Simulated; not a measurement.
# Lattice dynamics of SnGe (model cell, started as wurtzite), part 3 of 3

Aim: the vibrations of SnGe (model cell, started as wurtzite), their spectra, and whether the structure is stable.

DFT LDA, scalar-relativistic, plane waves, PAW; PAW set soft_1.

So far. Step 3 (Relaxing to small forces for the phonons): The largest force component left is 4.6e-4 meV/Å and the pressure is 0.000 GPa, within the tolerances set. The cell now holds 27.71 Å³/atom. Step 4 (Zone-centre response): Before it was imposed, the acoustic sum rule was missed by 8.1e-5 eV/Å². Small misses are needed for a sound result but don't prove that mesh and cutoff are converged. The lowest optical mode is real, 37.0 cm⁻¹. The relaxed cell has a = 4.268, c = 7.027 Å (conventional setting).

The structure was built from a prototype and need not be the compound's stable phase.

### Step 5. Phonons on a q mesh (continued)

Harmonic mean-square displacement, third of the trace. Interpolated from a 3×3×2 q mesh. Mean square displacements, by row:

| T (K) | Ge1 U_eq (Å²) | Ge2 U_eq (Å²) | Sn3 U_eq (Å²) | Sn4 U_eq (Å²) |
| --- | --- | --- | --- | --- |
| 0 | 0.00193 | 0.00193 | 0.00163 | 0.00163 |
| 100 | 0.00416 | 0.00416 | 0.00401 | 0.00401 |
| 300 | 0.01116 | 0.01116 | 0.0112 | 0.0112 |
| 600 | 0.02205 | 0.02205 | 0.02223 | 0.02223 |

Symmetry leaves 6 wavevectors to solve. The lowest mode among them, the acoustic zeros apart, lies at q = (0, 0, -0.5) and is real, 36.6 cm⁻¹.

### Step 6. Isotope substitution, element Ge, natural mass 72.63 amu

An isotope changes the mass and not the force constants, so no new electronic calculation is needed; the shifts show which modes move this element.

The same force constants with the mass of Ge changed from 72.630 to 75.921 u (phonopy, no LO-TO term). Both lists are sorted by frequency; levels can cross, so a row need not hold one and the same mode. Modes under 3 cm⁻¹ are left out. Isotope shifts, by row, the first 40 of 45 rows:

| q | rank | natural mass (cm⁻¹) | changed mass (cm⁻¹) |
| --- | --- | --- | --- |
| 0 0 0 | 4 | 36.97 | 36.66 |
| 0 0 0 | 5 | 36.97 | 36.66 |
| 0 0 0 | 6 | 158.2 | 157.8 |
| 0 0 0 | 7 | 207.6 | 203.5 |
| 0 0 0 | 8 | 227.2 | 224.1 |
| 0 0 0 | 9 | 227.2 | 224.1 |
| 0 0 0 | 10 | 236.2 | 233 |
| 0 0 0 | 11 | 237 | 233.8 |
| 0 0 0 | 12 | 237 | 233.8 |
| 0 0 -0.5 | 1 | 36.56 | 36.25 |
| 0 0 -0.5 | 2 | 36.56 | 36.25 |
| 0 0 -0.5 | 3 | 36.56 | 36.25 |
| 0 0 -0.5 | 4 | 36.56 | 36.25 |
| 0 0 -0.5 | 5 | 102.7 | 101.9 |
| 0 0 -0.5 | 6 | 102.7 | 101.9 |
| 0 0 -0.5 | 7 | 226 | 222.7 |
| 0 0 -0.5 | 8 | 226 | 222.7 |
| 0 0 -0.5 | 9 | 232.3 | 229.1 |
| 0 0 -0.5 | 10 | 232.3 | 229.1 |
| 0 0 -0.5 | 11 | 232.3 | 229.1 |
| 0 0 -0.5 | 12 | 232.3 | 229.1 |
| 0 0.3333 0 | 1 | 39.39 | 39.06 |
| 0 0.3333 0 | 2 | 49.22 | 48.82 |
| 0 0.3333 0 | 3 | 55.65 | 55.2 |
| 0 0.3333 0 | 4 | 77.63 | 77.05 |
| 0 0.3333 0 | 5 | 110.4 | 109.5 |
| 0 0.3333 0 | 6 | 148.4 | 148.3 |
| 0 0.3333 0 | 7 | 188.2 | 184.2 |
| 0 0.3333 0 | 8 | 219.3 | 216.1 |
| 0 0.3333 0 | 9 | 223.1 | 220 |
| 0 0.3333 0 | 10 | 227.5 | 224.2 |
| 0 0.3333 0 | 11 | 231.2 | 228 |
| 0 0.3333 0 | 12 | 234.5 | 231.1 |
| 0 0.3333 -0.5 | 1 | 50.08 | 49.67 |
| 0 0.3333 -0.5 | 2 | 50.08 | 49.67 |
| 0 0.3333 -0.5 | 3 | 57.27 | 56.82 |
| 0 0.3333 -0.5 | 4 | 57.27 | 56.82 |
| 0 0.3333 -0.5 | 5 | 136.6 | 135.8 |
| 0 0.3333 -0.5 | 6 | 136.6 | 135.8 |
| 0 0.3333 -0.5 | 7 | 210.5 | 207.1 |

A mode of this element alone would shift by -2.19 %. The highest zone-centre frequency without the field goes from 237.0 to 233.8 cm⁻¹ (-1.4 %). The product of the frequency ratios over all optical modes at Γ is 0.898; the product rule, (m/m′)^(3k/2) (M′/M)^(3/2) with k = 2 such atoms and M the mass of the cell, gives 0.898.

### Step 7. Another isotope, element Sn, natural mass 118.71 amu

The same for Sn, from 118.71 to 123.91 u.

The same force constants with the mass of Sn changed from 118.710 to 123.905 u (phonopy, no LO-TO term). Both lists are sorted by frequency; levels can cross, so a row need not hold one and the same mode. Modes under 3 cm⁻¹ are left out. Isotope shifts, by row, the first 40 of 45 rows:

| q | rank | natural mass (cm⁻¹) | changed mass (cm⁻¹) |
| --- | --- | --- | --- |
| 0 0 0 | 4 | 36.97 | 36.48 |
| 0 0 0 | 5 | 36.97 | 36.48 |
| 0 0 0 | 6 | 158.2 | 155.1 |
| 0 0 0 | 7 | 207.6 | 207.3 |
| 0 0 0 | 8 | 227.2 | 225.4 |
| 0 0 0 | 9 | 227.2 | 225.4 |
| 0 0 0 | 10 | 236.2 | 234.3 |
| 0 0 0 | 11 | 237 | 235.1 |
| 0 0 0 | 12 | 237 | 235.1 |
| 0 0 -0.5 | 1 | 36.56 | 36.07 |
| 0 0 -0.5 | 2 | 36.56 | 36.07 |
| 0 0 -0.5 | 3 | 36.56 | 36.07 |
| 0 0 -0.5 | 4 | 36.56 | 36.07 |
| 0 0 -0.5 | 5 | 102.7 | 101.2 |
| 0 0 -0.5 | 6 | 102.7 | 101.2 |
| 0 0 -0.5 | 7 | 226 | 224.5 |
| 0 0 -0.5 | 8 | 226 | 224.5 |
| 0 0 -0.5 | 9 | 232.3 | 230.4 |
| 0 0 -0.5 | 10 | 232.3 | 230.4 |
| 0 0 -0.5 | 11 | 232.3 | 230.4 |
| 0 0 -0.5 | 12 | 232.3 | 230.4 |
| 0 0.3333 0 | 1 | 39.39 | 38.86 |
| 0 0.3333 0 | 2 | 49.22 | 48.54 |
| 0 0.3333 0 | 3 | 55.65 | 54.88 |
| 0 0.3333 0 | 4 | 77.63 | 76.52 |
| 0 0.3333 0 | 5 | 110.4 | 108.8 |
| 0 0.3333 0 | 6 | 148.4 | 145.3 |
| 0 0.3333 0 | 7 | 188.2 | 188 |
| 0 0.3333 0 | 8 | 219.3 | 217.8 |
| 0 0.3333 0 | 9 | 223.1 | 221.4 |
| 0 0.3333 0 | 10 | 227.5 | 225.8 |
| 0 0.3333 0 | 11 | 231.2 | 229.4 |
| 0 0.3333 0 | 12 | 234.5 | 232.8 |
| 0 0.3333 -0.5 | 1 | 50.08 | 49.4 |
| 0 0.3333 -0.5 | 2 | 50.08 | 49.4 |
| 0 0.3333 -0.5 | 3 | 57.27 | 56.48 |
| 0 0.3333 -0.5 | 4 | 57.27 | 56.48 |
| 0 0.3333 -0.5 | 5 | 136.6 | 134.4 |
| 0 0.3333 -0.5 | 6 | 136.6 | 134.4 |
| 0 0.3333 -0.5 | 7 | 210.5 | 209.4 |

A mode of this element alone would shift by -2.12 %. The highest zone-centre frequency without the field goes from 237.0 to 235.1 cm⁻¹ (-0.8 %). The product of the frequency ratios over all optical modes at Γ is 0.916; the product rule, (m/m′)^(3k/2) (M′/M)^(3/2) with k = 2 such atoms and M the mass of the cell, gives 0.915.

### Step 8. What came out

```yaml
space_group_after_relaxation_within_0p01_a: P6_3mc
volume_per_atom: 27.7 Å³
electronic_character: no gap on this mesh
highest_optical_mode_at_the_zone_centre_no_lo_to_term: 237 cm⁻¹
lowest_optical_zone_centre_mode: 37.0 cm⁻¹
lowest_mode_on_the_q_mesh_acoustic_modes_at_gamma_apart: 36.6 cm⁻¹
highest_frequency_on_the_path_or_at_a_solved_wavevector: 237 cm⁻¹
zero_point_energy_per_atom: 28.0 meV
heat_capacity_at_300_k: 23.6 J/(mol atoms K)
vibrational_entropy_at_300_k: 38.1 J/(mol atoms K)
debye_temperature_second_moment: 313 K
imaginary_modes_on_the_3x3x2_q_mesh: none
```

In words: The structure is a minimum as far as tested: no mode is imaginary at the 6 irreducible wavevectors of the 3×3×2 mesh, and the softest away from the acoustic zeros lies at 37 cm⁻¹. The optical modes at Γ span 37 to 237 cm⁻¹. On the path and the mesh, the widest gap between branches runs from 158 to 183 cm⁻¹. Where the functional closes the gap at Γ, the partly filled states at that one point of a Γ-centred mesh soften the zone-centre modes by up to a few per cent. With no gap, or one that is small against the smearing, the frequencies hang on the k mesh and the smearing, most of all near Kohn anomalies. Spin-orbit coupling is left out, which can matter for the heavy elements here. The PAW files were made for PBE and serve the other functionals too. The starting cell was built on a prototype and not taken from a measurement, so the phase need not exist. These are harmonic frequencies at zero temperature: anharmonic shifts, linewidths and thermal expansion are left out.

Cost of the run (DFPT phonons, LDA, SnGe, 4 atoms, k-mesh 12×12×6, cutoff 420 eV, q-mesh 3×3×2): 13 min of wall time on 4 threads of AMD EPYC 9R45 (Zen 5), shared host.

[Logs are printed without paths, hosts, clocks, repeated set-up lines and the standing remarks that a program may print on its own settings, such as how far it seeks lower states.]

[Hosts, paths, dates, database ids (printed as entryN), source tags and the programs' standing remarks are cut or masked in the printed files.]
